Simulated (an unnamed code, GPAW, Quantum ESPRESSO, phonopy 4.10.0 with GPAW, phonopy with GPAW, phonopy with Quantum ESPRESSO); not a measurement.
# Y3Sc (Pm-3m): frozen phonons in the unit cell, part 2 of 2

Aim: the zone-centre modes of Y3Sc (Pm-3m) from the forces on displaced atoms, in more than one program.

Quantum ESPRESSO 7.5; DFT PBEsol, scalar-relativistic, plane waves, PseudoDojo norm-conserving pseudopotentials (first level; the others are named where they enter).

So far. Step 4 (Forces on displaced atoms, Quantum ESPRESSO PBEsol (own …): The largest force component is 0.12 eV/Å. Step 5 (Force constants by phonopy, Quantum ESPRESSO PBEsol …): The lowest optical mode at Γ lies at 130 cm⁻¹.

The structure was built from a prototype and need not be the compound's stable phase.

### 7. Forces on displaced atoms, GPAW LDA (own cell)

Level of this step: DFT LDA, scalar-relativistic, plane waves, GPAW PAW setups (GPAW).

forces.py reads:

```python
import os
import numpy as np
from ase.io import read, write
from gpaw import GPAW, PW, FermiDirac
from glob import glob
from ase.parallel import parprint, world

def calculator(label):
    return GPAW(mode=PW(500), xc='LDA', kpts={'size': (10, 10, 10), 'gamma': True}, occupations=FermiDirac(0.1),
                convergence={'forces': 1e-4, 'density': 1e-7}, maxiter=200, txt=label + '.txt')

forces = []
for name in sorted(glob('POSCAR-*')):
    atoms = read(name, format='vasp')
    atoms.calc = calculator(name.replace('POSCAR', 'disp'))
    forces.append(atoms.get_forces())
    parprint(name, 'energy', round(atoms.get_potential_energy(), 6), 'eV  largest force', round(float(abs(forces[-1]).max()), 5), 'eV/A', flush=True)
if world.rank == 0:
    np.save('forces.npy', np.array(forces))
```

POSCAR reads:

```
Y  Sc
 1.0000000000000000
     4.8006193000000001    0.0000000000000000    0.0000000000000000
     0.0000000000000000    4.8006193000000001    0.0000000000000000
     0.0000000000000000    0.0000000000000000    4.8006193000000001
 Y   Sc 
   3   1
Direct
  0.0000000000000000  0.5000000000000000  0.5000000000000000
  0.5000000000000000  0.5000000000000000  0.0000000000000000
  0.5000000000000000  0.0000000000000000  0.5000000000000000
  0.0000000000000000  0.0000000000000000  0.0000000000000000
```

displace.py reads:

```python
import phonopy
from phonopy.interface.calculator import read_crystal_structure, write_supercells_with_displacements

cell, info = read_crystal_structure('POSCAR', interface_mode='vasp')
ph = phonopy.Phonopy(cell, supercell_matrix=[1, 1, 1], primitive_matrix='P')
ph.generate_displacements(distance=0.03)
write_supercells_with_displacements('vasp', ph.supercell, ph.supercells_with_displacements)
ph.save('phonopy_disp.yaml')
print(len(ph.supercells_with_displacements), 'displaced supercells of', len(ph.supercell), 'atoms')
```

Command:

```console
$ python displace.py
$ mpirun -n 4 gpaw python forces.py
```

Log:

```text
POSCAR-001 energy -20.766131 eV  largest force 0.11482 eV/A
POSCAR-002 energy -20.766535 eV  largest force 0.11964 eV/A
```

Worked out from the results:

- net force left over, by displaced cell: 0, 0 eV/Å

The largest force component is 0.12 eV/Å.

### 8. From forces to phonons, GPAW LDA (own cell)

phonons.py reads:

```python
import numpy as np
import phonopy

ph = phonopy.load('phonopy_disp.yaml', produce_fc=False, is_nac=False)
f = np.load('forces.npy')
ph.forces = f - f.mean(axis=1, keepdims=True)
ph.produce_force_constants()
ph.symmetrize_force_constants()
ph.run_qpoints([[0, 0, 0]])
print('THz', np.round(ph.qpoints.frequencies[0], 3))
ph.set_irreps([0, 0, 0], degeneracy_tolerance=0.05)
ph.show_irreps()
```

Command:

```console
$ python phonons.py
```

Log:

```text
THz [-0.     0.     0.     3.927  3.927  3.927  4.31   4.31   4.31   5.105
  5.105  5.105]

-------------------------------
  Irreducible representations
-------------------------------
q-point: [0. 0. 0.]
Point group: m-3m
Point group at q-point: m-3m

Original rotation matrices:

     1         2         3         4         5         6
 --------  --------  --------  --------  --------  --------
  1  0  0  -1  0  0   0 -1  0   0  1  0  -1  0  0   1  0  0
  0  1  0   0 -1  0   1  0  0  -1  0  0   0 -1  0   0  1  0
  0  0  1   0  0 -1   0  0  1   0  0 -1   0  0  1   0  0 -1

     7         8         9        10        11        12
 --------  --------  --------  --------  --------  --------
  0  1  0   0 -1  0   1  0  0  -1  0  0   0 -1  0   0  1  0
 -1  0  0   1  0  0   0 -1  0   0  1  0  -1  0  0   1  0  0
  0  0  1   0  0 -1   0  0 -1   0  0  1   0  0 -1   0  0  1

    13        14        15        16        17        18
 --------  --------  --------  --------  --------  --------
 -1  0  0   1  0  0   0  1  0   0 -1  0   0  0  1   0  0 -1
  0  1  0   0 -1  0   1  0  0  -1  0  0   1  0  0  -1  0  0
  0  0 -1   0  0  1   0  0 -1   0  0  1   0  1  0   0 -1  0

    19        20        21        22        23        24
 --------  --------  --------  --------  --------  --------
  0  0  1   0  0 -1   0  0  1   0  0 -1   0  0  1   0  0 -1
  0 -1  0   0  1  0  -1  0  0   1  0  0   0  1  0   0 -1  0
  1  0  0  -1  0  0   0 -1  0   0  1  0  -1  0  0   1  0  0

    25        26        27        28        29        30
 --------  --------  --------  --------  --------  --------
  0  0 -1   0  0  1   0  0 -1   0  0  1   0  0 -1   0  0  1
  1  0  0  -1  0  0   0 -1  0   0  1  0  -1  0  0   1  0  0
  0 -1  0   0  1  0  -1  0  0   1  0  0   0  1  0   0 -1  0

    31        32        33        34        35        36
 --------  --------  --------  --------  --------  --------
  0  0 -1   0  0  1   0  1  0   0 -1  0   1  0  0  -1  0  0
[...]
37        38        39        40        41        42
 --------  --------  --------  --------  --------  --------
[...]
43        44        45        46        47        48
 --------  --------  --------  --------  --------  --------
[...]
Transformation matrix:

 1.000  0.000  0.000
 0.000  1.000  0.000
 0.000  0.000  1.000

Rotation matrices after transformation matrix:

     E         i        C4        S4       C4^2       sgh
 --------  --------  --------  --------  --------  --------
[...]
C4        S4       C4^2       sgh       C2        sgd
 --------  --------  --------  --------  --------  --------
[...]
C4^2       sgh       C2        sgd       C3        S6
 --------  --------  --------  --------  --------  --------
[...]
C2        sgd       C3        S6        C4        S4
 --------  --------  --------  --------  --------  --------
[...]
C3        S6        C2        sgd       C3        S6
 --------  --------  --------  --------  --------  --------
[...]
C4        S4        C3        S6        C4        S4
 --------  --------  --------  --------  --------  --------
[...]
0  1  0   0 -1  0   0  0  1   0  0 -1   0  0  1   0  0 -1
  1  0  0  -1  0  0   1  0  0  -1  0  0   0 -1  0   0  1  0

    C3        S6        C2        sgd       C3        S6
 --------  --------  --------  --------  --------  --------
  0 -1  0   0  1  0  -1  0  0   1  0  0   0 -1  0   0  1  0
  0  0  1   0  0 -1   0  0  1   0  0 -1   0  0 -1   0  0  1
 -1  0  0   1  0  0   0  1  0   0 -1  0   1  0  0  -1  0  0

    C2        sgd       C3        S6        C4        S4
 --------  --------  --------  --------  --------  --------
 -1  0  0   1  0  0   0  1  0   0 -1  0   1  0  0  -1  0  0
  0  0 -1   0  0  1   0  0 -1   0  0  1   0  0 -1   0  0  1
  0 -1  0   0  1  0  -1  0  0   1  0  0   0  1  0   0 -1  0

Character table:

  1 (  -0.000): T1u
    ( 3,   0.0) ( 3, 180.0) ( 1,   0.0) ( 1, 180.0) ( 1, 180.0) ( 1,   0.0)
    ( 1,   0.0) ( 1, 180.0) ( 1, 180.0) ( 1,   0.0) ( 1, 180.0) ( 1,   0.0)
    ( 1, 180.0) ( 1,   0.0) ( 1, 180.0) ( 1,   0.0) ( 0,   0.0) ( 0,   0.0)
    ( 1, 180.0) ( 1,   0.0) ( 0,   0.0) ( 0,   0.0) ( 1,   0.0) ( 1, 180.0)
    ( 0,   0.0) ( 0,   0.0) ( 1, 180.0) ( 1,   0.0) ( 0,   0.0) ( 0,   0.0)
    ( 1,   0.0) ( 1, 180.0) ( 0,   0.0) ( 0,   0.0) ( 1,   0.0) ( 1, 180.0)
    ( 0,   0.0) ( 0,   0.0) ( 1, 180.0) ( 1,   0.0) ( 0,   0.0) ( 0,   0.0)
    ( 1, 180.0) ( 1,   0.0) ( 0,   0.0) ( 0,   0.0) ( 1,   0.0) ( 1, 180.0)

  4 (   3.927): T2u
    ( 3,   0.0) ( 3, 180.0) ( 1, 180.0) ( 1,   0.0) ( 1, 180.0) ( 1,   0.0)
    ( 1, 180.0) ( 1,   0.0) ( 1, 180.0) ( 1,   0.0) ( 1,   0.0) ( 1, 180.0)
    ( 1, 180.0) ( 1,   0.0) ( 1,   0.0) ( 1, 180.0) ( 0,   0.0) ( 0,   0.0)
    ( 1,   0.0) ( 1, 180.0) ( 0,   0.0) ( 0,   0.0) ( 1, 180.0) ( 1,   0.0)
    ( 0,   0.0) ( 0,   0.0) ( 1,   0.0) ( 1, 180.0) ( 0,   0.0) ( 0,   0.0)
    ( 1, 180.0) ( 1,   0.0) ( 0,   0.0) ( 0,   0.0) ( 1, 180.0) ( 1,   0.0)
    ( 0,   0.0) ( 0,   0.0) ( 1,   0.0) ( 1, 180.0) ( 0,   0.0) ( 0,   0.0)
    ( 1,   0.0) ( 1, 180.0) ( 0,   0.0) ( 0,   0.0) ( 1, 180.0) ( 1,   0.0)

  7 (   4.310): T1u
[...]
10 (   5.105): T1u
    ( 3,   0.0) ( 3, 180.0) ( 1,   0.0) ( 1, 180.0) ( 1, 180.0) ( 1,   0.0)
    ( 1,   0.0) ( 1, 180.0) ( 1, 180.0) ( 1,   0.0) ( 1, 180.0) ( 1,   0.0)
    ( 1, 180.0) ( 1,   0.0) ( 1, 180.0) ( 1,   0.0) ( 0,   0.0) ( 0,   0.0)
    ( 1, 180.0) ( 1,   0.0) ( 0,   0.0) ( 0,   0.0) ( 1,   0.0) ( 1, 180.0)
    ( 0,   0.0) ( 0,   0.0) ( 1, 180.0) ( 1,   0.0) ( 0,   0.0) ( 0,   0.0)
    ( 1,   0.0) ( 1, 180.0) ( 0,   0.0) ( 0,   0.0) ( 1,   0.0) ( 1, 180.0)
    ( 0,   0.0) ( 0,   0.0) ( 1, 180.0) ( 1,   0.0) ( 0,   0.0) ( 0,   0.0)
    ( 1, 180.0) ( 1,   0.0) ( 0,   0.0) ( 0,   0.0) ( 1,   0.0) ( 1, 180.0)
```

Worked out from the results:

```
highest optical zone-centre mode (no LO-TO term) : 170.3 cm⁻¹
lowest optical zone-centre mode                  : 131.0 cm⁻¹
```

No LO-TO term; unit eigenvectors of the mass-weighted matrix. The modes at Γ (shares of kinetic energy by element, %):

| mode | frequency (cm⁻¹) | symmetry | Y % | Sc % |
| --- | --- | --- | --- | --- |
| 1 | 0.0 | T1u | 86 | 14 |
| 2 | 0.0 | T1u | 86 | 14 |
| 3 | 0.0 | T1u | 86 | 14 |
| 4 | 131.0 | T2u | 100 | 0 |
| 5 | 131.0 | T2u | 100 | 0 |
| 6 | 131.0 | T2u | 100 | 0 |
| 7 | 143.8 | T1u | 92 | 8 |
| 8 | 143.8 | T1u | 92 | 8 |
| 9 | 143.8 | T1u | 92 | 8 |
| 10 | 170.3 | T1u | 23 | 77 |
| 11 | 170.3 | T1u | 23 | 77 |
| 12 | 170.3 | T1u | 23 | 77 |

The highest optical mode goes from 167.5 cm⁻¹ in the first level to 170.3 cm⁻¹, in a cell 4.8 % smaller, which alone would push it that way.

### 9. Side by side: Quantum ESPRESSO PBEsol PseudoDojo 70 (own cell) and GPAW LDA 500 (own cell)

Modes are matched by rank at each shared wavevector, so modes of unlike symmetry can be paired where their order differs.

Numbers from this step:

| Item | Value |
| --- | --- |
| root-mean-square difference | 2.27 cm⁻¹ |
| largest difference | 2.81 cm⁻¹ |

Mode numbers are those of the first run; the acoustic modes at Γ are left out. Frequencies side by side, by row:

| q (reciprocal lattice) | mode | Quantum ESPRESSO PBEsol PseudoDojo 70 (own cell) (cm⁻¹) | GPAW LDA 500 (own cell) (cm⁻¹) |
| --- | --- | --- | --- |
| 0 0 0 | 4 | 129.7 | 131 |
| 0 0 0 | 5 | 129.7 | 131 |
| 0 0 0 | 6 | 129.7 | 131 |
| 0 0 0 | 7 | 141.4 | 143.8 |
| 0 0 0 | 8 | 141.4 | 143.8 |
| 0 0 0 | 9 | 141.4 | 143.8 |
| 0 0 0 | 10 | 167.5 | 170.3 |
| 0 0 0 | 11 | 167.5 | 170.3 |
| 0 0 0 | 12 | 167.5 | 170.3 |

The largest difference on the solved modes is 2.8 cm⁻¹, 1.7 % of the first level's highest frequency.

### 10. Displaced cells, GPAW LDA dzp

Atomic orbitals (dzp) on a grid make a smaller and less complete basis than plane waves.

This step: DFT LDA, scalar-relativistic, numerical atomic orbitals (dzp), GPAW PAW setups (GPAW 26.7.0).

Changes to forces.py since step 7:

```diff
@@ -3,3 +3,3 @@
 from ase.io import read, write
-from gpaw import GPAW, PW, FermiDirac
+from gpaw import GPAW, FermiDirac
 from glob import glob
@@ -8,4 +8,4 @@
 def calculator(label):
-    return GPAW(mode=PW(500), xc='LDA', kpts={'size': (10, 10, 10), 'gamma': True}, occupations=FermiDirac(0.1),
-                convergence={'forces': 1e-4, 'density': 1e-7}, maxiter=200, txt=label + '.txt')
+    return GPAW(mode='lcao', basis='dzp', h=0.14, xc='LDA', kpts={'size': (10, 10, 10), 'gamma': True},
+                occupations=FermiDirac(0.1), convergence={'density': 1e-7}, maxiter=200, txt=label + '.txt')
```

POSCAR reads:

```
Y  Sc
 1.0000000000000000
     4.8801281999999970    0.0000000000000000    0.0000000000000000
     0.0000000000000000    4.8801281999999970    0.0000000000000000
     0.0000000000000000    0.0000000000000000    4.8801281999999970
 Y   Sc 
   3   1
Direct
  0.0000000000000000  0.5000000000000000  0.5000000000000000
  0.5000000000000000  0.5000000000000000  0.0000000000000000
  0.5000000000000000  0.0000000000000000  0.5000000000000000
  0.0000000000000000  0.0000000000000000  0.0000000000000000
```

displace.py is that of step 7.

Command:

```console
$ python displace.py
$ mpirun -n 4 gpaw python forces.py
```

Log:

```text

```

The run was cut off at its time limit.

The time allotted to this level ran out, so this level gives no phonons.

### 11. All levels side by side

Results are set side by side.

Optical modes at the zone centre, no LO-TO term. Levels:

| level | volume (Å³/atom) | highest (cm⁻¹) | median (cm⁻¹) | lowest optical (cm⁻¹) | imaginary modes |
| --- | --- | --- | --- | --- | --- |
| Quantum ESPRESSO PBEsol PseudoDojo 70 (own cell) | 29.06 | 167.5 | 141.4 | 129.7 | 0 |
| GPAW LDA 500 (own cell) | 27.66 | 170.3 | 143.8 | 131 | 0 |

The highest mode spans 167.5 to 170.3 cm⁻¹ over the rows.

### 12. Outcome

```json
{"space group after relaxation": "Pm-3m", "highest and lowest optical mode, Quantum ESPRESSO PBEsol PseudoDojo 70 (own cell)": "168 and 130 cm⁻¹", "highest and lowest optical mode, GPAW LDA 500 (own cell)": "170 and 131 cm⁻¹", "highest optical zone-centre mode (no LO-TO term) (first level)": "167.5 cm⁻¹"}
```

With Quantum ESPRESSO PBEsol the optical modes of Y3Sc at the zone centre run from 130 to 167 cm⁻¹, so it is stable at Γ. Each in its own relaxed cell, GPAW LDA 500 misses Quantum ESPRESSO PBEsol PseudoDojo 70 by 1.4 % of its highest frequency (root mean square). The cell of GPAW LDA 500 differs by 4.8 % in volume, so its closeness in frequency holds a cancellation. Where modes are paired by rank, a crossing of modes can hide larger changes than these shares show. No phonons were obtained from GPAW LDA dzp. No row of the table has an imaginary mode at the zone centre; other wavevectors were not solved. These are harmonic frequencies at zero temperature: anharmonic shifts and linewidths and thermal expansion are left out. In a metal the frequencies hang on the k mesh and the smearing, most of all near Kohn anomalies. The unnamed code's run uses PAW files made for PBE under another functional. The structure is a hypothetical one, built on a prototype. The electrons are smeared by 0.1 eV in the forces, which acts like an electron temperature; in a metal or semimetal, modes can move by several per cent with it and with the k mesh.

[Host names and launcher messages were left out of these logs when they were recorded.]

[Logs are printed without paths, hosts, clocks, repeated set-up lines and the standing remarks that a program may print on its own settings, such as how far it seeks lower states.]

[Hosts, paths, dates, database ids (printed as entryN), source tags and the programs' standing remarks are cut or masked in the printed files.]
